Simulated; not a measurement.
# LuH2 (Fm-3m): converging λ and the resistivity, part 2 of 6

Each step names its level of theory.

So far. Step 2 (Relaxing cell and atoms): The largest force is now zero by symmetry and the largest stress component 0.030 GPa, small enough for phonons. The relaxed cell has a = 4.958 Å (conventional setting).

## 3. Electron–phonon run: k mesh 12×12×12 (continued)

Level of this step: DFT PBEsol, scalar-relativistic, plane waves, PAW.

The Eliashberg function α²F has structure finer than the step of the table below, so its rows give means over 5 meV, whole bins alone (the curve runs from 0.587 to 150 meV). Peaks (meV: height): α²F 17.0: 0.315, 132.0: 0.271, 140.3: 0.455; Lu 13.5: 0.174, 17.0: 0.315; H 132.0: 0.270, 140.3: 0.454.

Eliashberg function α²F against phonon energy; means over each step:

```tsv
phonon energy (meV)	α²F	Lu	H
5	0.00120	0.00119	0
10	0.0349	0.0347	1.3e-4
15	0.200	0.200	3.5e-4
20	0.0359	0.0359	3.9e-5
25	0	0	0
30	0	0	0
35	0	0	0
40	0	0	0
45	0	0	0
50	0	0	0
55	0	0	0
60	0	0	0
65	0	0	0
70	0	0	0
75	0	0	0
80	0	0	0
85	0	0	0
90	0	0	0
95	0	0	0
100	0	0	0
105	0	0	0
110	0	0	0
115	0	0	0
120	0	0	0
125	0.00765	4.3e-5	0.00761
130	0.171	3.5e-4	0.170
135	0.171	1.9e-4	0.171
140	0.390	3.6e-4	0.390
145	0.155	8.8e-5	0.155
```

λ by element:

```tsv
share in the modes' patterns	λ
Lu	0.1841
H	0.06696
```

λ by pair of elements:

```tsv
motions of the sites of	λ
Lu-Lu	0.2122
Lu-H	-0.03658
H-H	0.07545
```

Largest shares of lambda; single rows converge slowly. Strongest modes:

```tsv
q1	q2	q3	star	branch	ħω (meV)	λ_q	half width (meV)
0.08333	0.25	-0.4167	48	3	16.8	0.1741	0.04467
0.08333	0.1667	-0.5	48	3	16.35	0.1692	0.04111
0.08333	0.25	-0.3333	48	3	16.5	0.1678	0.0415
0.08333	0.25	-0.25	48	3	16.04	0.1588	0.03714
0.08333	0.25	-0.5	48	3	16.8	0.1585	0.04067
0.08333	0.1667	0.4167	48	3	15.54	0.1329	0.02916
0.1667	0.3333	-0.4167	48	3	16.96	0.129	0.03374
0.08333	0.3333	-0.5	48	3	17.93	0.1225	0.0358
```

300 K. Cumulative share of the conductivity, along x against mean free path:

```tsv
mean free path (nm)	cumulative share of the conductivity, along x
7.94	0.00358
8.91	0.00859
10	0.0214
11.2	0.0704
12.6	0.383
14.1	0.826
15.8	0.991
```

Resistivity by mesh:

```tsv
mesh	T (K)	mean rho (μΩ cm)
12x12x12	20	0.005714
12x12x12	300	10.76
12x12x12	800	34.85
6x6x6	20	0.00585
6x6x6	300	10.58
6x6x6	800	34.68
3x3x3	20	0.004919
3x3x3	300	9.496
3x3x3	800	32.2
```

No LO-TO term; unit eigenvectors of the mass-weighted matrix. Modes at Γ, with each element's share of the kinetic energy:

```tsv
mode	frequency (cm⁻¹)	symmetry	Lu %	H %
1	0.0	T1u	99	1
2	0.0	T1u	99	1
3	0.0	T1u	99	1
4	996.6	T1u	1	99
5	996.6	T1u	1	99
6	996.6	T1u	1	99
7	1211.7	T2g	0	100
8	1211.7	T2g	0	100
9	1211.7	T2g	0	100
```

Displacements in mode 4 (996.6 cm⁻¹), the largest set to 1:
```
Lu1  0.00 -0.01 -0.01
H2   0.00  0.46  1.00
H3   0.00  0.46  1.00
```

Displacements in mode 7 (1211.7 cm⁻¹), the largest set to 1:
```
Lu1  0.00  0.00  0.00
H2   0.60 -0.36 -1.00
H3  -0.60  0.36  1.00
```

Phonopy on the run's constants, 19x19x19 mesh, Gaussian sigma 9.1 cm⁻¹. Modes against wavenumber; read off at these points; values in 1/cm⁻¹/cell:

```tsv
wavenumber (cm⁻¹)	H	Lu
0.0	0	5.8e-5
25.0	1.0e-5	8.7e-4
50.0	3.5e-5	0.00403
75.0	9.0e-5	0.0159
100.0	1.4e-4	0.0435
109.6	1.2e-4	0.0465
125.0	6.2e-5	0.0402
150.0	9.4e-6	0.0141
175.0	0	5.0e-4
200.0	0	0
225.0	0	0
250.0	0	0
275.0	0	0
300.0	0	0
325.0	0	0
350.0	0	0
375.0	0	0
400.0	0	0
425.0	0	0
450.0	0	0
475.0	0	0
500.0	0	0
525.0	0	0
550.0	0	0
575.0	0	0
600.0	0	0
625.0	0	0
650.0	0	0
675.0	0	0
700.0	0	0
725.0	0	0
750.0	0	0
775.0	0	0
800.0	0	0
825.0	0	0
850.0	0	0
875.0	0	0
900.0	0	0
925.0	0	0
950.0	0	0
975.0	3.1e-5	0
1000.0	0.00275	2.3e-5
1025.0	0.0183	7.6e-5
1050.0	0.0511	1.0e-4
1075.0	0.0409	3.9e-5
1100.0	0.0199	2.2e-5
1125.0	0.0488	4.0e-5
1138.4	0.0544	4.0e-5
1150.0	0.0421	3.6e-5
1175.0	0.0120	4.1e-6
1200.0	0.00326	0
1225.0	1.4e-4	0
1250.0	0	0
```

Some states were left unconverged by the eigensolver. By its own test the run is not converged in the mesh. λ = 0.251 and 10.8 μΩ cm at 300 K.

## 4. Coupling and resistivity: k mesh 6×6×6

The k mesh carries the ground state and the response; it alone departs from the middle rung (q 2×2×2, k 8×8×8, scattering 12×12×12, Methfessel–Paxton 0.2 eV or Gaussian 0.15 eV for a magnet, default cutoff).

Input file input.yaml:

```yaml
crystal:
  lattice:
    - [0.0, 2.4792260536, 2.4792260536]
    - [2.4792260536, 0.0, 2.4792260536]
    - [2.4792260536, 2.4792260536, 0.0]
  atoms:
    - { symbol: Lu, position: [0.0, 0.0, 0.0] }
    - { symbol: H, position: [0.25, 0.25, 0.25] }
    - { symbol: H, position: [0.75, 0.75, 0.75] }
kpoints:
  mp_grid: { grid: [6, 6, 6] }
hamiltonian:
  xc: pbesol
scf:
  occupations: { method: methfessel_paxton, width: 0.2 }
output:
  eigenvalues: true
phonons:
  method: dfpt
  qmesh: [2, 2, 2]
  temperatures: { t_max: 1000, t_step: 50 }
  qpath:
    path:
      - [[0.0, 0.0, 0.0], [0.5, 0.0, 0.5], [0.625, 0.25, 0.625]]
      - [[0.375, 0.375, 0.75], [0.0, 0.0, 0.0], [0.5, 0.5, 0.5], [0.5, 0.25, 0.75], [0.5, 0.0, 0.5]]
    npoints: 10
  electrical_resistivity:
    mesh: [12, 12, 12]
    temperatures: [20.0, 50.0, 80.0, 100.0, 150.0, 200.0, 273.0, 300.0, 400.0, 500.0, 600.0, 800.0]
  superconductivity: { mesh: [12, 12, 12], eliashberg_equations: false }
```

The mesh is coarser, and so cheaper.

On the command line:

```console
$ dft run input.yaml --threads 4 --pin off --max-ram 16384MiB --backend cpu --events-out ev --progress --plain --runs-dir out
```

Numbers of over 12 decimals in the logs are rounded to 6 here.

Log:

```text
[...]
Crystal: 3 atoms, lattice volume = 30.477 Å³
Basis set: ecut = 420 eV, 609 PW (Γ), exchange–correlation on 48×48×48 points (8 copies of the dense FFT grid, shifted against one another)
Bands: 18, of which v1, the nominal top of the filled ones, is band 14 counted from 1 (13 counted from 0)
Symmetry: 48 space group operations
k-points: 16 of 216
[...]
SCF iter   1: F=—  HF=-14644.952891 eV  |F-HF|=—  |Δ(HF+E_count)|=         —  Δρ=6.98e-3  dr2=9.37e-3  ethr=1.77e-3  ⟨swp⟩=5.3  Hψ=1618  notcnv=0
[...]
SCF iter   8: F=-14644.947733 eV  HF=-14644.947733 eV  |F-HF|=5.46e-12  |Δ(HF+E_count)|=  1.84e-10  S|Δr|=    0.00e0  Δρ=1.86e-7  dr2=3.81e-12  ethr=1.00e-12  ⟨swp⟩=8.8  Hψ=2320  notcnv=0
SCF 1 converged in 8 iterations: F = -14644.947733 eV  dr2 = 3.81e-12
[...]
SCF iter   1: F=—  HF=-14644.952891 eV  |F-HF|=—  |Δ(HF+E_count)|=         —  Δρ=6.98e-3  dr2=9.37e-3  ethr=1.77e-3  ⟨swp⟩=5.3  Hψ=1618  notcnv=0
[...]
SCF iter   8: F=-14644.947733 eV  HF=-14644.947733 eV  |F-HF|=1.82e-12  |Δ(HF+E_count)|=  1.84e-10  S|Δr|=    0.00e0  Δρ=1.86e-7  dr2=3.79e-12  ethr=1.00e-12  ⟨swp⟩=3.8  Hψ=1430  notcnv=0
SCF 2 converged in 8 iterations: F = -14644.947733 eV  dr2 = 3.79e-12
[...]
SCF converged after 8 iterations
[...]
Free energy (F): -14644.947733 eV
[...]
Internal energy: -14644.947930 eV  (E = F + TS)
E sigma→0 (E₀):  -14644.947782 eV
Entropy (-TS):   0.000197 eV (0.066 meV/atom)
Fermi energy:    13.928604 eV
[...]
--- Band table (eV; the first three rows and the last of 16) ---
  k-point 0: bands = [... 10 lower, 9.1073, 9.1073, 13.4885, 15.2123, 15.2123, 15.2123, 18.1848, 18.1848]
  k-point 1: bands = [... 10 lower, 9.0857, 9.1080, 11.6111, 15.5211, 15.5211, 17.7989, 17.8770, 17.8770]
  k-point 2: bands = [... 10 lower, 9.0762, 9.1095, 10.2405, 15.5119, 15.5119, 18.5998, 18.5998, 19.1450]
  k-point 15: bands = [... 10 lower, 9.0720, 9.2047, 9.6759, 12.2082, 16.5031, 20.1242, 20.3842, 20.6697]
[...]
ASR residual: 6.197e-5 → 0.000e0 eV/Å²; symmetrization residual: 1.388e-8 eV/Å²
  ASR residual per site (eV/Å²): 2.17e-5 6.20e-5 6.20e-5
  Γ frequencies (cm⁻¹): 0.00 0.00 0.00 982.70 982.70 982.70 1212.35 1212.35 1212.35
--- Phonons (arbitrary-q DFPT): 3 irreducible q on the 2×2×2 mesh ---
[...]
interpolated dispersion: 62 rows × 9 modes
[...]
--- Electrical resistivity: potentials and phonons of a 2×2×2 supercell ---
[...]
at the Fermi level of each mesh (of a tensor a third of its trace):
[...]
12×12×12                     0.2893              5.1112    0.2573    0.3287          25.875
          6×6×6                     0.2832              5.0573    0.2509    0.3178          26.247
          3×3×3                     0.2832              4.8068    0.2116    0.3155          29.344
  resistivity on the deck's mesh, µΩ·cm:
[...]
20.00     5.9823e-3             yes     5.9823e-3     5.9823e-3     5.9823e-3       1.4424e-2         8.1788e-3
     50.00     5.3240e-1             yes     5.3240e-1     5.3240e-1     5.3240e-1       7.6431e-1         5.0071e-1
     80.00      1.8341e0             yes      1.8341e0      1.8341e0      1.8341e0        2.0770e0          1.5590e0
    100.00      2.7479e0             yes      2.7479e0      2.7479e0      2.7479e0        2.9657e0          2.2903e0
    150.00      4.8784e0             yes      4.8784e0      4.8784e0      4.8784e0        5.1025e0          4.0168e0
    200.00      6.9044e0             yes      6.9044e0      6.9044e0      6.9044e0        7.1931e0          5.6743e0
    273.00      9.9379e0             yes      9.9379e0      9.9379e0      9.9379e0        1.0379e1          8.1746e0
    300.00      1.1115e1             yes      1.1115e1      1.1115e1      1.1115e1        1.1624e1          9.1502e0
    400.00      1.5738e1             yes      1.5738e1      1.5738e1      1.5738e1        1.6519e1          1.3005e1
    500.00      2.0645e1             yes      2.0645e1      2.0645e1      2.0645e1        2.1694e1          1.7123e1
    600.00      2.5676e1             yes      2.5676e1      2.5676e1      2.5676e1        2.6982e1          2.1359e1
    800.00      3.5795e1             yes      3.5795e1      3.5795e1      3.5795e1        3.7608e1          2.9900e1
[...]
not converged in the mesh (λ; λ_tr): between neighbouring meshes, the two finest first, λ moves by 2.50 % and 15.66 %, λ_tr by 3.33 % and 0.72 % and the resistivity by up to 1.88 % and 14.04 %; an estimate, no bound, puts it up to 3.3e-7 % above the Boltzmann equation's exact value after up to 5 iterations (at most 30 are made, fewer where the estimate is under 1.0e-6 % of each spin channel's own resistivity)
  vibrations of 8 cells: unjudged by the run; compare a larger repeat
[...]
--- Superconductivity: potentials and phonons of a 2×2×2 supercell ---
[...]
mesh         λ    ħω_log (meV)  μ* declared at (meV)
       12×12×12    0.2573          25.875               71.239
          6×6×6    0.2509          26.247               72.057
          3×3×3    0.2116          29.344               77.940
  λ by the species' shares of the modes' patterns: Lu 0.1904, H 0.0669
[...]
0.08      0.088         0.089             -             -             -             -              -
      0.10      0.024         0.024             -             -             -             -              -
      0.12      0.004         0.004             -             -             -             -              -
      0.13      0.001         0.001             -             -             -             -              -
      0.14      0.000         0.000             -             -             -             -              -
      0.16      0.000         0.000             -             -             -             -              -
      0.20      0.000         0.000             -             -             -             -              -
[...]
vibrations of 8 cells: unjudged by the run; compare a larger repeat
[...]
```

The job ended after 18 s (4 threads of Arm Neoverse V1, shared host; peak memory 0.54 GiB; 62 s of CPU time).

This step gave:

| Property | Result |
| --- | --- |
| zero point energy | 0.4272 eV/cell |
| Debye temperature (second moment) | 1665 K |
| resistivity at 300 K | 11.11 μΩ cm |
| coupling constant λ | 0.2573 |
| log mean phonon energy ħω_log | 25.87 meV |
| transport coupling constant λ_tr | 0.3287, 0.3287, 0.3287 (xx, yy, zz) |
| second-moment phonon energy ħω₂ | 71.24 meV |

The Eliashberg function α²F has structure finer than the step of the table below, so its rows give means over 5 meV, whole bins alone (the curve runs from 0.587 to 150 meV). Peaks (meV: height): α²F 15.9: 0.402, 132.1: 0.233, 139.2: 0.468, 141.5: 0.457; α²F tr 15.9: 0.548, 130.9: 0.323, 141.5: 0.679.

Eliashberg function α²F against phonon energy; means over each step:

```tsv
phonon energy (meV)	α²F	α²F tr
5	0.00123	1.6e-4
10	0.0356	0.0426
15	0.217	0.285
20	0.0258	0.0429
25	0	0
30	0	0
35	0	0
40	0	0
45	0	0
50	0	0
55	0	0
60	0	0
65	0	0
70	0	0
75	0	0
80	0	0
85	0	0
90	0	0
95	0	0
100	0	0
105	0	0
110	0	0
115	0	0
120	1.9e-4	1.9e-5
125	0.0229	0.0221
130	0.183	0.255
135	0.149	0.187
140	0.388	0.516
145	0.149	0.139
```

Some states were left unconverged by the eigensolver. By its own test the run is not converged in the mesh. λ = 0.257 and 11.1 μΩ cm at 300 K, against 0.251 and 10.8 in the run with k mesh 12×12×12 (+2.5 % and +3.3 %).

## 5. Resistivity: scattering mesh 20×20×20

input.yaml, as its differences from that of step 4:

```diff
@@ -10,3 +10,3 @@
 kpoints:
-  mp_grid: { grid: [6, 6, 6] }
+  mp_grid: { grid: [8, 8, 8] }
 hamiltonian:
@@ -27,4 +27,4 @@
   electrical_resistivity:
-    mesh: [12, 12, 12]
+    mesh: [20, 20, 20]
     temperatures: [20.0, 50.0, 80.0, 100.0, 150.0, 200.0, 273.0, 300.0, 400.0, 500.0, 600.0, 800.0]
-  superconductivity: { mesh: [12, 12, 12], eliashberg_equations: false }
+  superconductivity: { mesh: [20, 20, 20], eliashberg_equations: false }
```

Log:

```text
[...]
Crystal: 3 atoms, lattice volume = 30.477 Å³
Basis set: ecut = 420 eV, 609 PW (Γ), exchange–correlation on 48×48×48 points (8 copies of the dense FFT grid, shifted against one another)
Bands: 18, of which v1, the nominal top of the filled ones, is band 14 counted from 1 (13 counted from 0)
Symmetry: 48 space group operations
k-points: 29 of 512
[...]
SCF iter   1: F=—  HF=-14644.947179 eV  |F-HF|=—  |Δ(HF+E_count)|=         —  Δρ=7.25e-3  dr2=1.02e-2  ethr=1.77e-3  ⟨swp⟩=5.3  Hψ=2929  notcnv=0
[...]
SCF iter   8: F=-14644.942017 eV  HF=-14644.942017 eV  |F-HF|=3.64e-12  |Δ(HF+E_count)|=  1.53e-10  S|Δr|=    0.00e0  Δρ=1.26e-7  dr2=2.62e-12  ethr=1.00e-12  ⟨swp⟩=9.3  Hψ=4071  notcnv=0
SCF 1 converged in 8 iterations: F = -14644.942017 eV  dr2 = 2.62e-12
[...]
SCF iter   1: F=—  HF=-14644.947179 eV  |F-HF|=—  |Δ(HF+E_count)|=         —  Δρ=7.25e-3  dr2=1.02e-2  ethr=1.77e-3  ⟨swp⟩=5.3  Hψ=2929  notcnv=0
[...]
SCF iter   8: F=-14644.942017 eV  HF=-14644.942017 eV  |F-HF|=7.28e-12  |Δ(HF+E_count)|=  1.53e-10  S|Δr|=    0.00e0  Δρ=1.26e-7  dr2=2.62e-12  ethr=1.00e-12  ⟨swp⟩=3.8  Hψ=2468  notcnv=0
SCF 2 converged in 8 iterations: F = -14644.942017 eV  dr2 = 2.62e-12
[...]
SCF converged after 8 iterations
[...]
Free energy (F): -14644.942017 eV
[...]
Internal energy: -14644.936841 eV  (E = F + TS)
E sigma→0 (E₀):  -14644.940723 eV
Entropy (-TS):   -0.005177 eV (-1.726 meV/atom)
Fermi energy:    13.814046 eV
[...]
--- Band table (eV; the first three rows and the last of 29) ---
  k-point 0: bands = [... 10 lower, 9.1084, 9.1084, 13.4849, 15.2124, 15.2124, 15.2124, 18.1861, 18.1861]
  k-point 1: bands = [... 10 lower, 9.0952, 9.1088, 12.1276, 15.4113, 15.4113, 17.0007, 17.9596, 17.9596]
  k-point 2: bands = [... 10 lower, 9.0726, 9.1098, 10.7657, 15.6267, 15.6267, 17.9983, 17.9983, 18.9904]
  k-point 28: bands = [... 10 lower, 9.0711, 9.4081, 9.4081, 12.6615, 15.6235, 20.1288, 20.5825, 20.5825]
[...]
ASR residual: 1.112e-4 → 0.000e0 eV/Å²; symmetrization residual: 3.540e-9 eV/Å²
  ASR residual per site (eV/Å²): 1.11e-4 4.93e-5 4.93e-5
  Γ frequencies (cm⁻¹): 0.00 0.00 0.00 992.57 992.57 992.57 1182.67 1182.67 1182.67
--- Phonons (arbitrary-q DFPT): 3 irreducible q on the 2×2×2 mesh ---
[...]
interpolated dispersion: 62 rows × 9 modes
[...]
--- Electrical resistivity: potentials and phonons of a 2×2×2 supercell ---
[...]
at the Fermi level of each mesh (of a tensor a third of its trace):
[...]
20×20×20                     0.2870              5.1244    0.2583    0.3346          24.948
       10×10×10                     0.2843              5.1090    0.2561    0.3301          25.105
          5×5×5                     0.3118              5.3375    0.2663    0.3461          25.159
  resistivity on the deck's mesh, µΩ·cm:
[...]
20.00     6.8584e-3              no     6.8584e-3     6.8584e-3     6.8584e-3       1.7286e-2         9.2362e-3
     50.00     5.8573e-1             yes     5.8573e-1     5.8573e-1     5.8573e-1       8.2843e-1         5.4125e-1
     80.00      1.9392e0             yes      1.9392e0      1.9392e0      1.9392e0        2.1793e0          1.6167e0
    100.00      2.8669e0             yes      2.8669e0      2.8669e0      2.8669e0        3.0841e0          2.3458e0
    150.00      5.0225e0             yes      5.0225e0      5.0225e0      5.0225e0        5.2571e0          4.0631e0
    200.00      7.0781e0             yes      7.0781e0      7.0781e0      7.0781e0        7.3861e0          5.7172e0
    273.00      1.0162e1             yes      1.0162e1      1.0162e1      1.0162e1        1.0632e1          8.2200e0
    300.00      1.1358e1             yes      1.1358e1      1.1358e1      1.1358e1        1.1899e1          9.1976e0
    400.00      1.6048e1             yes      1.6048e1      1.6048e1      1.6048e1        1.6871e1          1.3059e1
    500.00      2.1017e1             yes      2.1017e1      2.1017e1      2.1017e1        2.2116e1          1.7178e1
    600.00      2.6105e1             yes      2.6105e1      2.6105e1      2.6105e1        2.7470e1          2.1412e1
    800.00      3.6331e1             yes      3.6331e1      3.6331e1      3.6331e1        3.8219e1          2.9940e1
[...]
Hall coefficient in a weak field at 20 K (a third of the trace): 1.147e-11 m³/C (as a tensor it moves by 27.0 % between the two finest meshes); by each state's relaxation time: 1.586e-11 m³/C; by a constant relaxation time: 3.925e-12 m³/C
[...]
not converged in the mesh (λ_tr; the resistivity at 20 K by 2.55 %): between neighbouring meshes, the two finest first, λ moves by 0.86 % and 3.97 %, λ_tr by 1.35 % and 4.84 % and the resistivity by up to 2.55 % and 10.55 %; an estimate, no bound, puts it up to 8.9e-7 % above the Boltzmann equation's exact value after up to 5 iterations (at most 30 are made, fewer where the estimate is under 1.0e-6 % of each spin channel's own resistivity)
  vibrations of 8 cells: unjudged by the run; compare a larger repeat
[...]
--- Superconductivity: potentials and phonons of a 2×2×2 supercell ---
[...]
mesh         λ    ħω_log (meV)  μ* declared at (meV)
       20×20×20    0.2583          24.948               70.245
       10×10×10    0.2561          25.105               70.614
          5×5×5    0.2663          25.159               70.558
  λ by the species' shares of the modes' patterns: Lu 0.1918, H 0.0665
[...]
0.08      0.089         0.090             -             -             -             -              -
      0.10      0.024         0.025             -             -             -             -              -
      0.12      0.004         0.004             -             -             -             -              -
      0.13      0.001         0.001             -             -             -             -              -
      0.14      0.000         0.000             -             -             -             -              -
      0.16      0.000         0.000             -             -             -             -              -
      0.20      0.000         0.000             -             -             -             -              -
[...]
vibrations of 8 cells: unjudged by the run; compare a larger repeat
[...]
```

The job ended after 45 s (4 threads; peak memory 0.89 GiB).

Numbers from this step:

```
zero point energy                                 : 0.4246 eV/cell
highest frequency, solved or plainly interpolated : 1183 cm⁻¹
Debye temperature (second moment)                 : 1656 K
resistivity at 300 K                              : 11.36 μΩ cm
coupling constant λ                               : 0.2583
density of states at the Fermi level              : 0.287 states/eV a spin and cell
log mean phonon energy ħω_log                     : 24.95 meV
transport coupling constant λ_tr                  : 0.3346, 0.3346, 0.3346 (xx, yy, zz)
Drude plasma energy                               : 5.124, 5.124, 5.124 eV (xx, yy, zz)
resistivity times mean free path                  : 13.77, 13.77, 13.77 × 10⁻¹⁶ Ω m² (xx, yy, zz)
second-moment phonon energy ħω₂                   : 70.25 meV
```

Resistivity, by row:

```tsv
T (K)	ρ_xx (μΩ cm)	ρ_yy	ρ_zz	ρ by Ziman's lowest order, mean	ρ by relaxation times, mean	within 2 % of the coarser mesh
20	0.006858	0.006858	0.006858	0.01729	0.009236	no
50	0.5857	0.5857	0.5857	0.8284	0.5412	yes
80	1.939	1.939	1.939	2.179	1.617	yes
100	2.867	2.867	2.867	3.084	2.346	yes
150	5.022	5.022	5.022	5.257	4.063	yes
200	7.078	7.078	7.078	7.386	5.717	yes
273	10.16	10.16	10.16	10.63	8.22	yes
300	11.36	11.36	11.36	11.9	9.198	yes
400	16.05	16.05	16.05	16.87	13.06	yes
500	21.02	21.02	21.02	22.12	17.18	yes
600	26.1	26.1	26.1	27.47	21.41	yes
800	36.33	36.33	36.33	38.22	29.94	yes
```

Some states were left unconverged by the eigensolver. By its own test the run is not converged in the mesh. λ = 0.258 and 11.4 μΩ cm at 300 K, against 0.251 and 10.8 in the run with k mesh 12×12×12 (+2.9 % and +5.6 %). Other meshes differ between these two runs as well, so not all of this comes from the named setting.

[end of part 2 of 6]

[Logs are printed without paths, hosts, clocks, repeated set-up lines and the standing remarks that a program may print on its own settings, such as how far it seeks lower states.]

[Hosts, paths, dates, database ids (printed as entryN), source tags and the programs' standing remarks are cut or masked in the printed files.]
